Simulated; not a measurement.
# Converging the field response of a RbMgF3 (001), MgF2 faces film, part 2 of 3

Which settings does the induced dipole of a RbMgF3 (001), MgF2 faces film need, and which can be cut?

Plane-wave DFT, PBE, built-in PAW (the session's first sound run).

So far, equivalent conductor thickness p/(ε₀AE) (Å): step 2 (run, setting first choice) 5.95; step 4 (single point, box 26.1 Å (run 2)) 5.94; step 5 (run, box 26.1 Å) 5.95; step 6 (single point, box 26.1 Å (run 3)) 6.37; step 7 (single point, box 26.1 Å (run 4)) 5.96.

**8. Run, box 26.1 Å (run 2)**

Input file input.yaml:

```yaml
crystal:
  lattice:
    - [4.06, 0.0, 0.0]
    - [0.0, 4.06, 0.0]
    - [0.0, 0.0, 26.12]
  atoms:
    - { symbol: Mg, position: [0.5, 0.5, 0.3445635528] }
    - { symbol: F, position: [0.0, 0.5, 0.3445635528] }
    - { symbol: F, position: [0.5, 0.0, 0.3445635528] }
    - { symbol: Rb, position: [0.0, 0.0, 0.4222817764] }
    - { symbol: F, position: [0.5, 0.5, 0.4222817764] }
    - { symbol: Mg, position: [0.5, 0.5, 0.5] }
    - { symbol: F, position: [0.0, 0.5, 0.5] }
    - { symbol: F, position: [0.5, 0.0, 0.5] }
    - { symbol: Rb, position: [0.0, 0.0, 0.5777182236] }
    - { symbol: F, position: [0.5, 0.5, 0.5777182236] }
    - { symbol: Mg, position: [0.5, 0.5, 0.6554364472] }
    - { symbol: F, position: [0.0, 0.5, 0.6554364472] }
    - { symbol: F, position: [0.5, 0.0, 0.6554364472] }
kpoints:
  mp_grid: { grid: [3, 3, 1] }
hamiltonian:
  xc: pbe
scf:
  occupations: { method: fixed }
  convergence: { dr2_threshold: 1.0e-10 }
efield:
  axis: 3
  dipole_correction: true
  ramp_position: 0.97
  ramp_width: 0.06
  amplitude: 0.1
output:
  write_potential: true
  write_density: true
  volumetric_format: npy
```

Started as:

```
$ dft run input.yaml --threads 4 --pin off --max-ram 6144MiB --backend cpu --events-out ev --progress --plain --runs-dir out
```

Numbers of over 12 decimals in the logs are rounded to 6 here.

The program printed:

```text
[...]
Crystal: 13 atoms, lattice volume = 430.552 Å³
Basis set: ecut = 420 eV, 8439 PW (Γ)
Bands: 65, of which v1, the nominal top of the filled ones, is band 52 counted from 1 (51 counted from 0)
Symmetry: 8 space group operations
k-points: 3 of 9
[...]
--- Band table (eV) ---
  k-point 0: bands = [... 48 lower, -3.3524, -3.3524, -3.1350, -3.1350, 2.3636, 2.9732, 3.6043, 4.6630, ... 9 higher]
  k-point 1: bands = [... 48 lower, -3.4977, -3.3850, -3.3137, -3.2062, 3.3677, 3.9965, 4.6266, 5.6910, ... 9 higher]
  k-point 2: bands = [... 48 lower, -3.2721, -3.2176, -3.1793, -2.8970, 4.2363, 4.8499, 5.6054, 6.5886, ... 9 higher]
[key lines of the parts left out:]
SCF converged after 12 iterations
Free energy (F): -18792.385208 eV
Fermi energy:    -2.897044 eV
Dipole field:    D = 0.022766 V/Å  (p = 0.054168 e·Å, saw-weighted, corrected)
```

Wall time 3.4 s (4 threads of AMD EPYC 7R43, shared host); peak memory 0.72 GiB; 12 s of CPU time.

The dipole corresponds to a conductor 5.946 Å thick, -0.00 % from the first choice, at 0.31 times its CPU time.

**9. Single point, box 26.1 Å (run 5)**

Edit input.yaml of step 8 so:

```diff
@@ -20,3 +20,3 @@
 kpoints:
-  mp_grid: { grid: [3, 3, 1] }
+  mp_grid: { grid: [12, 12, 1] }
 hamiltonian:
```

The program printed:

```text
[...]
Crystal: 13 atoms, lattice volume = 430.552 Å³
Basis set: ecut = 420 eV, 8439 PW (Γ)
Bands: 65, of which v1, the nominal top of the filled ones, is band 52 counted from 1 (51 counted from 0)
Symmetry: 8 space group operations
k-points: 28 of 144
[...]
k-point 0: bands = [... 48 lower, -3.3528, -3.3528, -3.1354, -3.1354, 2.3635, 2.9731, 3.6041, 4.6628, ... 9 higher]
  k-point 1: bands = [... 48 lower, -3.3721, -3.3550, -3.1663, -3.1546, 2.4339, 3.0468, 3.6708, 4.7370, ... 9 higher]
  k-point 2: bands = [... 48 lower, -3.4270, -3.3466, -3.2161, -3.2094, 2.6373, 3.2580, 3.8683, 4.9487, ... 9 higher]
  k-point 27: bands = [... 48 lower, -3.1517, -3.0836, -3.0523, -2.7180, 5.3553, 5.9080, 6.9768, 6.9768, ... 9 higher]
[key lines of the parts left out:]
SCF converged after 12 iterations
Free energy (F): -18792.386193 eV
Fermi energy:    -2.718015 eV
Dipole field:    D = 0.022766 V/Å  (p = 0.054168 e·Å, saw-weighted, corrected)
```

Run time: 31 s. Hardware: 4 threads; peak memory 1.4 GiB.

The dipole corresponds to a conductor 5.946 Å thick, -0.00 % from the first choice, at 3.0 times its CPU time.

**10. Single point, box 18.1 Å**

The cell differs from the one that the last finished run ended in (c 26.120 → 18.120 Å).

input.yaml, the sections that differ from step 9:

```yaml
crystal:
  lattice:
    - [4.06, 0.0, 0.0]
    - [0.0, 4.06, 0.0]
    - [0.0, 0.0, 18.12]
  atoms:
    - { symbol: Mg, position: [0.5, 0.5, 0.2759381898] }
    - { symbol: F, position: [0.0, 0.5, 0.2759381898] }
    - { symbol: F, position: [0.5, 0.0, 0.2759381898] }
    - { symbol: Rb, position: [0.0, 0.0, 0.3879690949] }
    - { symbol: F, position: [0.5, 0.5, 0.3879690949] }
    - { symbol: Mg, position: [0.5, 0.5, 0.5] }
    - { symbol: F, position: [0.0, 0.5, 0.5] }
    - { symbol: F, position: [0.5, 0.0, 0.5] }
    - { symbol: Rb, position: [0.0, 0.0, 0.6120309051] }
    - { symbol: F, position: [0.5, 0.5, 0.6120309051] }
    - { symbol: Mg, position: [0.5, 0.5, 0.7240618102] }
    - { symbol: F, position: [0.0, 0.5, 0.7240618102] }
    - { symbol: F, position: [0.5, 0.0, 0.7240618102] }
kpoints:
  mp_grid: { grid: [6, 6, 1] }
# hamiltonian, scf, efield, output: as in step 9
```

The program printed:

```text
[...]
Crystal: 13 atoms, lattice volume = 298.683 Å³
Basis set: ecut = 420 eV, 5845 PW (Γ)
Bands: 65, of which v1, the nominal top of the filled ones, is band 52 counted from 1 (51 counted from 0)
Symmetry: 8 space group operations
k-points: 10 of 36
[...]
k-point 0: bands = [... 48 lower, -1.6395, -1.6395, -1.4220, -1.4220, 4.0915, 4.6998, 6.0819, 7.1561, ... 9 higher]
  k-point 1: bands = [... 48 lower, -1.7138, -1.6334, -1.5028, -1.4961, 4.3682, 4.9798, 6.4294, 7.4649, ... 9 higher]
  k-point 2: bands = [... 48 lower, -1.7848, -1.6721, -1.6008, -1.4935, 5.0996, 5.7117, 7.2423, 8.1087, ... 9 higher]
  k-point 9: bands = [... 48 lower, -1.4387, -1.3702, -1.3389, -1.0046, 7.0716, 7.6200, 8.6956, 8.6956, ... 9 higher]
[key lines of the parts left out:]
SCF converged after 12 iterations
Free energy (F): -18792.385533 eV
Fermi energy:    -1.004618 eV
Dipole field:    D = 0.032809 V/Å  (p = 0.054156 e·Å, saw-weighted, corrected)
```

Elapsed: 6.8 s, on 4 threads; peak memory 0.79 GiB.

The dipole corresponds to a conductor 5.945 Å thick, -0.02 % from the first choice, at 0.65 times its CPU time.

**11. Run, box 22.1 Å**

The cell differs from the one that the last finished run ended in (c 18.120 → 22.120 Å).

input.yaml, the sections that differ from step 10:

```yaml
crystal:
  lattice:
    - [4.06, 0.0, 0.0]
    - [0.0, 4.06, 0.0]
    - [0.0, 0.0, 22.12]
  atoms:
    - { symbol: Mg, position: [0.5, 0.5, 0.3164556962] }
    - { symbol: F, position: [0.0, 0.5, 0.3164556962] }
    - { symbol: F, position: [0.5, 0.0, 0.3164556962] }
    - { symbol: Rb, position: [0.0, 0.0, 0.4082278481] }
    - { symbol: F, position: [0.5, 0.5, 0.4082278481] }
    - { symbol: Mg, position: [0.5, 0.5, 0.5] }
    - { symbol: F, position: [0.0, 0.5, 0.5] }
    - { symbol: F, position: [0.5, 0.0, 0.5] }
    - { symbol: Rb, position: [0.0, 0.0, 0.5917721519] }
    - { symbol: F, position: [0.5, 0.5, 0.5917721519] }
    - { symbol: Mg, position: [0.5, 0.5, 0.6835443038] }
    - { symbol: F, position: [0.0, 0.5, 0.6835443038] }
    - { symbol: F, position: [0.5, 0.0, 0.6835443038] }
# kpoints, hamiltonian, scf, efield, output: as in step 10
```

The program printed:

```text
[...]
Crystal: 13 atoms, lattice volume = 364.617 Å³
Basis set: ecut = 420 eV, 7137 PW (Γ)
Bands: 65, of which v1, the nominal top of the filled ones, is band 52 counted from 1 (51 counted from 0)
Symmetry: 8 space group operations
k-points: 10 of 36
[...]
k-point 0: bands = [... 48 lower, -2.6512, -2.6512, -2.4335, -2.4335, 3.0725, 3.6771, 4.6217, 5.7571, ... 9 higher]
  k-point 1: bands = [... 48 lower, -2.7255, -2.6449, -2.5143, -2.5076, 3.3469, 3.9611, 4.9034, 6.0856, ... 9 higher]
  k-point 2: bands = [... 48 lower, -2.7963, -2.6836, -2.6124, -2.5051, 4.0772, 4.6989, 5.6672, 6.7788, ... 9 higher]
  k-point 9: bands = [... 48 lower, -2.4502, -2.3817, -2.3509, -2.0161, 6.0605, 6.6127, 7.6838, 7.6838, ... 9 higher]
[key lines of the parts left out:]
SCF converged after 12 iterations
Free energy (F): -18792.385836 eV
Fermi energy:    -2.016108 eV
Dipole field:    D = 0.026881 V/Å  (p = 0.054164 e·Å, saw-weighted, corrected)
```

Run time: 8.4 s. Hardware: 4 threads; peak memory 0.88 GiB; 32 s of CPU time.

The dipole corresponds to a conductor 5.946 Å thick, -0.01 % from the first choice, at 0.81 times its CPU time.

**12. Single point, box 34.1 Å**

The cell differs from the one that the last finished run ended in (c 22.120 → 34.120 Å).

input.yaml, the sections that differ from step 11:

```yaml
crystal:
  lattice:
    - [4.06, 0.0, 0.0]
    - [0.0, 4.06, 0.0]
    - [0.0, 0.0, 34.12]
  atoms:
    - { symbol: Mg, position: [0.5, 0.5, 0.3810082063] }
    - { symbol: F, position: [0.0, 0.5, 0.3810082063] }
    - { symbol: F, position: [0.5, 0.0, 0.3810082063] }
    - { symbol: Rb, position: [0.0, 0.0, 0.4405041032] }
    - { symbol: F, position: [0.5, 0.5, 0.4405041032] }
    - { symbol: Mg, position: [0.5, 0.5, 0.5] }
    - { symbol: F, position: [0.0, 0.5, 0.5] }
    - { symbol: F, position: [0.5, 0.0, 0.5] }
    - { symbol: Rb, position: [0.0, 0.0, 0.5594958968] }
    - { symbol: F, position: [0.5, 0.5, 0.5594958968] }
    - { symbol: Mg, position: [0.5, 0.5, 0.6189917937] }
    - { symbol: F, position: [0.0, 0.5, 0.6189917937] }
    - { symbol: F, position: [0.5, 0.0, 0.6189917937] }
# kpoints, hamiltonian, scf, efield, output: as in step 11
```

The program printed:

```text
[...]
Crystal: 13 atoms, lattice volume = 562.420 Å³
Basis set: ecut = 420 eV, 11027 PW (Γ)
Bands: 65, of which v1, the nominal top of the filled ones, is band 52 counted from 1 (51 counted from 0)
Symmetry: 8 space group operations
k-points: 10 of 36
[...]
k-point 0: bands = [... 48 lower, -4.2629, -4.2629, -4.0453, -4.0453, 1.4525, 2.0634, 2.3942, 3.2042, ... 9 higher]
  k-point 1: bands = [... 48 lower, -4.3370, -4.2567, -4.1261, -4.1194, 1.7261, 2.3486, 2.6515, 3.4748, ... 9 higher]
  k-point 2: bands = [... 48 lower, -4.4081, -4.2954, -4.2241, -4.1167, 2.4567, 3.0874, 3.4098, 4.2327, ... 9 higher]
  k-point 9: bands = [... 48 lower, -4.0619, -3.9935, -3.9623, -3.6279, 4.4468, 4.9994, 6.0651, 6.0651, ... 9 higher]
[key lines of the parts left out:]
SCF converged after 12 iterations
Free energy (F): -18792.385536 eV
Fermi energy:    -3.627897 eV
Dipole field:    D = 0.017425 V/Å  (p = 0.054159 e·Å, saw-weighted, corrected)
```

The job ended after 14 s (4 threads; peak memory 1.2 GiB; 53 s of CPU time).

The dipole corresponds to a conductor 5.945 Å thick, -0.02 % from the first choice, at 1.3 times its CPU time.

**13. Run, box 26.1 Å (run 3)**

Input file input.yaml:

```yaml
crystal:
  lattice:
    - [4.06, 0.0, 0.0]
    - [0.0, 4.06, 0.0]
    - [0.0, 0.0, 26.12]
  atoms:
    - { symbol: Mg, position: [0.5, 0.5, 0.3445635528] }
    - { symbol: F, position: [0.0, 0.5, 0.3445635528] }
    - { symbol: F, position: [0.5, 0.0, 0.3445635528] }
    - { symbol: Rb, position: [0.0, 0.0, 0.4222817764] }
    - { symbol: F, position: [0.5, 0.5, 0.4222817764] }
    - { symbol: Mg, position: [0.5, 0.5, 0.5] }
    - { symbol: F, position: [0.0, 0.5, 0.5] }
    - { symbol: F, position: [0.5, 0.0, 0.5] }
    - { symbol: Rb, position: [0.0, 0.0, 0.5777182236] }
    - { symbol: F, position: [0.5, 0.5, 0.5777182236] }
    - { symbol: Mg, position: [0.5, 0.5, 0.6554364472] }
    - { symbol: F, position: [0.0, 0.5, 0.6554364472] }
    - { symbol: F, position: [0.5, 0.0, 0.6554364472] }
kpoints:
  mp_grid: { grid: [6, 6, 1] }
hamiltonian:
  xc: pbe
scf:
  occupations: { method: fixed }
  convergence: { dr2_threshold: 1.0e-10 }
efield:
  axis: 3
  dipole_correction: true
  ramp_position: 0.97
  ramp_width: 0.06
  amplitude: 0.005
output:
  write_potential: true
  write_density: true
  volumetric_format: npy
```

The program printed:

```text
[...]
Crystal: 13 atoms, lattice volume = 430.552 Å³
Basis set: ecut = 420 eV, 8439 PW (Γ)
Bands: 65, of which v1, the nominal top of the filled ones, is band 52 counted from 1 (51 counted from 0)
Symmetry: 8 space group operations
k-points: 10 of 36
[...]
k-point 0: bands = [... 48 lower, -3.3300, -3.3300, -3.2496, -3.2496, 2.6463, 2.7069, 3.9751, 4.5052, ... 9 higher]
  k-point 1: bands = [... 48 lower, -3.4214, -3.4075, -3.3186, -3.2911, 2.9339, 2.9774, 4.2414, 4.7729, ... 9 higher]
  k-point 2: bands = [... 48 lower, -3.4890, -3.4431, -3.4128, -3.2407, 3.6727, 3.7053, 5.0064, 5.5161, ... 9 higher]
  k-point 9: bands = [... 48 lower, -3.1857, -3.0530, -2.9090, -2.8908, 5.6194, 5.6471, 7.1523, 7.1523, ... 9 higher]
[key lines of the parts left out:]
SCF converged after 12 iterations
Free energy (F): -18792.383555 eV
Fermi energy:    -2.890800 eV
Dipole field:    D = 0.001138 V/Å  (p = 0.002708 e·Å, saw-weighted, corrected)
```

It took 11 s on 4 threads; peak memory 0.99 GiB; 42 s of CPU time.

The dipole corresponds to a conductor 5.946 Å thick, -0.00 % from the first choice, at 1.1 times its CPU time.

**14. Run, box 26.1 Å (run 4)**

Edit input.yaml of step 13 so:

```diff
@@ -31,3 +31,3 @@
   ramp_width: 0.06
-  amplitude: 0.005
+  amplitude: 0.03
 output:
```

The program printed:

```text
[...]
Crystal: 13 atoms, lattice volume = 430.552 Å³
Basis set: ecut = 420 eV, 8439 PW (Γ)
Bands: 65, of which v1, the nominal top of the filled ones, is band 52 counted from 1 (51 counted from 0)
Symmetry: 8 space group operations
k-points: 10 of 36
[...]
k-point 0: bands = [... 48 lower, -3.3377, -3.3377, -3.2329, -3.2329, 2.5813, 2.7705, 3.9269, 4.5432, ... 9 higher]
  k-point 1: bands = [... 48 lower, -3.4140, -3.4121, -3.3034, -3.2835, 2.8609, 3.0490, 4.1929, 4.8107, ... 9 higher]
  k-point 2: bands = [... 48 lower, -3.4754, -3.4638, -3.3908, -3.2379, 3.5942, 3.7826, 4.9562, 5.5542, ... 9 higher]
  k-point 9: bands = [... 48 lower, -3.1825, -3.0531, -2.9546, -2.8453, 5.5502, 5.7160, 7.1304, 7.1304, ... 9 higher]
[key lines of the parts left out:]
SCF converged after 12 iterations
Free energy (F): -18792.383792 eV
Fermi energy:    -2.845279 eV
Dipole field:    D = 0.006829 V/Å  (p = 0.016250 e·Å, saw-weighted, corrected)
```

The job ended after 10 s (4 threads; peak memory 0.97 GiB; 39 s of CPU time).

The dipole corresponds to a conductor 5.946 Å thick, -0.00 % from the first choice, at 0.98 times its CPU time.

**15. Run, box 26.1 Å (run 5)**

Edit input.yaml of step 14 so:

```diff
@@ -31,3 +31,3 @@
   ramp_width: 0.06
-  amplitude: 0.03
+  amplitude: 0.3
 output:
```

The program printed:

```text
[...]
Crystal: 13 atoms, lattice volume = 430.552 Å³
Basis set: ecut = 420 eV, 8439 PW (Γ)
Bands: 65, of which v1, the nominal top of the filled ones, is band 52 counted from 1 (51 counted from 0)
Symmetry: 8 space group operations
k-points: 10 of 36
[...]
k-point 0: bands = [... 48 lower, -3.2800, -3.0902, -2.7965, -2.7965, 1.6530, 2.4233, 3.5219, 4.0291, ... 9 higher]
  k-point 1: bands = [... 48 lower, -3.2432, -3.0580, -2.8976, -2.8733, 1.9148, 2.6860, 3.8246, 4.3170, ... 9 higher]
  k-point 2: bands = [... 48 lower, -3.2509, -3.0830, -3.0510, -2.9540, 2.6472, 3.4332, 4.5811, 5.0352, ... 9 higher]
  k-point 9: bands = [... 48 lower, -3.0561, -2.9622, -2.9622, -2.3564, 4.7877, 6.2821, 6.2821, 6.4488, ... 9 higher]
[key lines of the parts left out:]
SCF converged after 12 iterations
Free energy (F): -18792.407927 eV
Fermi energy:    -2.356358 eV
Dipole field:    D = 0.068323 V/Å  (p = 0.162566 e·Å, saw-weighted, corrected)
```

The job ended after 11 s (4 threads; peak memory 1 GiB; 42 s of CPU time).

The dipole corresponds to a conductor 5.949 Å thick, +0.04 % from the first choice, at 1.1 times its CPU time.

**16. Single point, box 26.1 Å (run 6)**

Edit input.yaml of step 15 so:

```diff
@@ -25,3 +25,3 @@
   occupations: { method: fixed }
-  convergence: { dr2_threshold: 1.0e-10 }
+  convergence: { dr2_threshold: 0.0001 }
 efield:
@@ -31,3 +31,3 @@
   ramp_width: 0.06
-  amplitude: 0.3
+  amplitude: 0.1
 output:
```

The program printed:

```text
[...]
Crystal: 13 atoms, lattice volume = 430.552 Å³
Basis set: ecut = 420 eV, 8439 PW (Γ)
Bands: 65, of which v1, the nominal top of the filled ones, is band 52 counted from 1 (51 counted from 0)
Symmetry: 8 space group operations
k-points: 10 of 36
[...]
k-point 0: bands = [... 48 lower, -3.3483, -3.3483, -3.1308, -3.1308, 2.3648, 2.9748, 3.6054, 4.6650, ... 9 higher]
  k-point 1: bands = [... 48 lower, -3.4225, -3.3419, -3.2116, -3.2049, 2.6386, 3.2598, 3.8696, 4.9508, ... 9 higher]
  k-point 2: bands = [... 48 lower, -3.4937, -3.3809, -3.3096, -3.2019, 3.3689, 3.9982, 4.6276, 5.6928, ... 9 higher]
  k-point 9: bands = [... 48 lower, -3.1470, -3.0797, -3.0477, -2.7134, 5.3556, 5.9089, 6.9782, 6.9782, ... 9 higher]
[key lines of the parts left out:]
SCF converged after 7 iterations
Free energy (F): -18792.386250 eV
Fermi energy:    -2.713364 eV
Dipole field:    D = 0.022801 V/Å  (p = 0.054252 e·Å, saw-weighted, corrected)
```

Run time: 9.5 s. Hardware: 4 threads; peak memory 1 GiB; 36 s of CPU time.

The dipole corresponds to a conductor 5.956 Å thick, +0.16 % from the first choice, at 0.92 times its CPU time.

**17. Run, box 26.1 Å (run 6)**

Edit input.yaml of step 16 so:

```diff
@@ -25,3 +25,3 @@
   occupations: { method: fixed }
-  convergence: { dr2_threshold: 0.0001 }
+  convergence: { dr2_threshold: 1.0e-06 }
 efield:
```

The program printed:

```text
[...]
Crystal: 13 atoms, lattice volume = 430.552 Å³
Basis set: ecut = 420 eV, 8439 PW (Γ)
Bands: 65, of which v1, the nominal top of the filled ones, is band 52 counted from 1 (51 counted from 0)
Symmetry: 8 space group operations
k-points: 10 of 36
[...]
k-point 0: bands = [... 48 lower, -3.3531, -3.3531, -3.1357, -3.1357, 2.3635, 2.9730, 3.6043, 4.6629, ... 9 higher]
  k-point 1: bands = [... 48 lower, -3.4273, -3.3469, -3.2164, -3.2098, 2.6372, 3.2579, 3.8686, 4.9489, ... 9 higher]
  k-point 2: bands = [... 48 lower, -3.4984, -3.3858, -3.3144, -3.2070, 3.3676, 3.9963, 4.6266, 5.6910, ... 9 higher]
  k-point 9: bands = [... 48 lower, -3.1521, -3.0839, -3.0527, -2.7184, 5.3552, 5.9079, 6.9767, 6.9767, ... 9 higher]
[key lines of the parts left out:]
SCF converged after 9 iterations
Free energy (F): -18792.386256 eV
Fermi energy:    -2.718350 eV
Dipole field:    D = 0.022763 V/Å  (p = 0.054161 e·Å, saw-weighted, corrected)
```

Elapsed: 14 s, on 4 threads; peak memory 1 GiB; 52 s of CPU time.

The dipole corresponds to a conductor 5.946 Å thick, -0.01 % from the first choice, at 1.3 times its CPU time.

**18. Single point, box 26.1 Å (run 7)**

Edit input.yaml of step 17 so:

```diff
@@ -25,3 +25,3 @@
   occupations: { method: fixed }
-  convergence: { dr2_threshold: 1.0e-06 }
+  convergence: { dr2_threshold: 1.0e-08 }
 efield:
```

The program printed:

```text
[...]
Crystal: 13 atoms, lattice volume = 430.552 Å³
Basis set: ecut = 420 eV, 8439 PW (Γ)
Bands: 65, of which v1, the nominal top of the filled ones, is band 52 counted from 1 (51 counted from 0)
Symmetry: 8 space group operations
k-points: 10 of 36
[...]
k-point 0: bands = [... 48 lower, -3.3527, -3.3527, -3.1353, -3.1353, 2.3635, 2.9731, 3.6042, 4.6629, ... 9 higher]
  k-point 1: bands = [... 48 lower, -3.4269, -3.3465, -3.2161, -3.2094, 2.6373, 3.2580, 3.8684, 4.9488, ... 9 higher]
  k-point 2: bands = [... 48 lower, -3.4981, -3.3854, -3.3140, -3.2066, 3.3676, 3.9964, 4.6264, 5.6909, ... 9 higher]
  k-point 9: bands = [... 48 lower, -3.1517, -3.0836, -3.0522, -2.7180, 5.3553, 5.9080, 6.9768, 6.9768, ... 9 higher]
[key lines of the parts left out:]
SCF converged after 10 iterations
Free energy (F): -18792.386256 eV
Fermi energy:    -2.717978 eV
Dipole field:    D = 0.022765 V/Å  (p = 0.054168 e·Å, saw-weighted, corrected)
```

Wall time 12 s (4 threads); peak memory 1 GiB.

The dipole corresponds to a conductor 5.946 Å thick, -0.00 % from the first choice, at 1.2 times its CPU time.

[end of part 2 of 3]

[Logs are printed without paths, hosts, clocks, repeated set-up lines and the standing remarks that a program may print on its own settings, such as how far it seeks lower states.]

[Hosts, paths, dates, database ids (printed as entryN), source tags and the programs' standing remarks are cut or masked in the printed files.]

[Maps of the electrostatic potential energy from the program leave out the sawtooth potential of an applied field or a dipole correction, so their vacuum need not be flat; planar profiles and work functions include it.]
